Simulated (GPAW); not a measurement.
P (buckled honeycomb monolayer), treated twice.

The cell holds 2 atoms: 2 P. Its edges and angles: a = 3.220 Å, b = 3.220 Å, c = 12.200 Å, α = 90.0°, β = 90.0°, γ = 120.0°. Vacuum lies along c.

```
P
1.0
     3.22044    0.00000    0.00000
    -1.61022    2.78898    0.00000
     0.00000    0.00000   12.20000
P
2
Direct
  0.33333 0.66667 0.44909
  0.66667 0.33333 0.55091
```

The structure was relaxed with LDA. The runs that relaxed it are not among those shown.

The first (GPAW, one-shot HSE06 on LDA, PAW, 12×12×1 mesh, static) moved the gap on the mesh from 1.85 eV to 2.63 eV.

**Question.** What gap does the second give (GPAW, G0W0 on LDA, extrapolated in the cutoff, PAW, 12×12×1 mesh, screening to 100 eV, full frequency, Hilbert transform)?

3.24 eV, that is +0.61 eV from the first. The hybrid holds a fixed share of exchange, while G0W0 computes the screening of this system.

These stock PAW sets were not made for GW.

In the G0W0, extrapolated in the cutoff run levels were corrected at 2 k points alone, so a gap called «on the mesh» is the least over those, and an edge elsewhere would be missed.

Measured cost of this study's runs, whether or not they are used above (GPAW, P, 2 atoms, k-mesh 12×12×1, cutoff 450 eV), all on 4 MPI ranks of Arm Neoverse V1, shared host:

| run | level | bands | screening cutoff | frequencies | wall time |
| --- | --- | --- | --- | --- | --- |
| SCF | LDA | – | – | – | 4.8 s |
| states at fixed density | LDA | 258 | – | – | 65 s |
| hybrid levels | HSE06 on LDA | – | – | – | 3.4 s |
| G0W0 | LDA | – | 100 eV | full frequency | 11 min |

Each time is that of one step. Some steps read the files of earlier runs, which need not all be listed here.

[Paths, hosts, dates, memory and timing lines, banners, echoed tables and standing remarks are left out of the program output.]

[Logs are printed without paths, hosts, clocks, repeated set-up lines and the standing remarks that a program may print on its own settings, such as how far it seeks lower states.]

[Runs of the session that timed out or met a known fault of the program may be left out.]

[Hosts, paths, dates, database ids (printed as entryN), source tags and the programs' standing remarks are cut or masked in the printed files.]
